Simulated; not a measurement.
# Calculated records

```json
{"subject": "Surface bands of V(111), 15 layers", "lattice_ang": [[4.2709, 0.0, 0.0], [2.1355, 3.6987, 0.0], [0.0, 0.0, 30.2052]], "atoms": [["V", 0.3333, 0.3333, 0.3142], ["V", 0.6667, 0.6667, 0.3384], ["V", 0.0, 1.0, 0.3595], ["V", 0.3333, 0.3333, 0.3845], ["V", 0.6667, 0.6667, 0.4134], ["V", 0.0, 0.0, 0.4423], ["V", 0.3333, 0.3333, 0.4711], ["V", 0.6667, 0.6667, 0.5], ["V", 0.0, 0.0, 0.5289], ["V", 0.3333, 0.3333, 0.5577], ["V", 0.6667, 0.6667, 0.5866], ["V", 0.0, 0.0, 0.6155], ["V", 0.3333, 0.3333, 0.6405], ["V", 0.6667, 0.6667, 0.6616], ["V", 1.0, 0.0, 0.6858]], "method": "plane-wave DFT, LDA, built-in PAW (and 1 further level or step)", "program": "unnamed code", "settings_of_one_run": "cutoff 420 eV, 12×12×1 k-mesh, Fermi-Dirac occupations, smearing width 0.05 eV, surface V(111), 15 layers", "cost": "3 runs, 13 min in all on 4 threads of Arm Neoverse V2, shared host (the runs of this entry)", "notes": "This run has no spin polarisation, although V can carry a moment. The program’s warnings: xc potential rough in thin density. The main runs have no spin polarisation; a magnetic state could lie lower and would change these results. The in-plane lattice is held at a typed value, so part of the relaxation answers the strain against the functional’s own lattice constant. Image-potential states are missing at this level, since the potential falls off too fast in the vacuum.", "results": {"work_function": "4.13 eV", "surface_weighted_level_nearest_the_fermi_level_at_the_zone_centre": "-0.076 eV", "surface_weighted_level_nearest_the_fermi_level_at_k": "0.0232 eV", "surface_weighted_level_nearest_the_fermi_level_at_m": "-0.468 eV"}}
```

[Logs are printed without paths, hosts, clocks, repeated set-up lines and the standing remarks that a program may print on its own settings, such as how far it seeks lower states.]

[Hosts, paths, dates, database ids (printed as entryN), source tags and the programs' standing remarks are cut or masked in the printed files.]

[Maps of the electrostatic potential energy from the program leave out the sawtooth potential of an applied field or a dipole correction, so their vacuum need not be flat; planar profiles and work functions include it.]
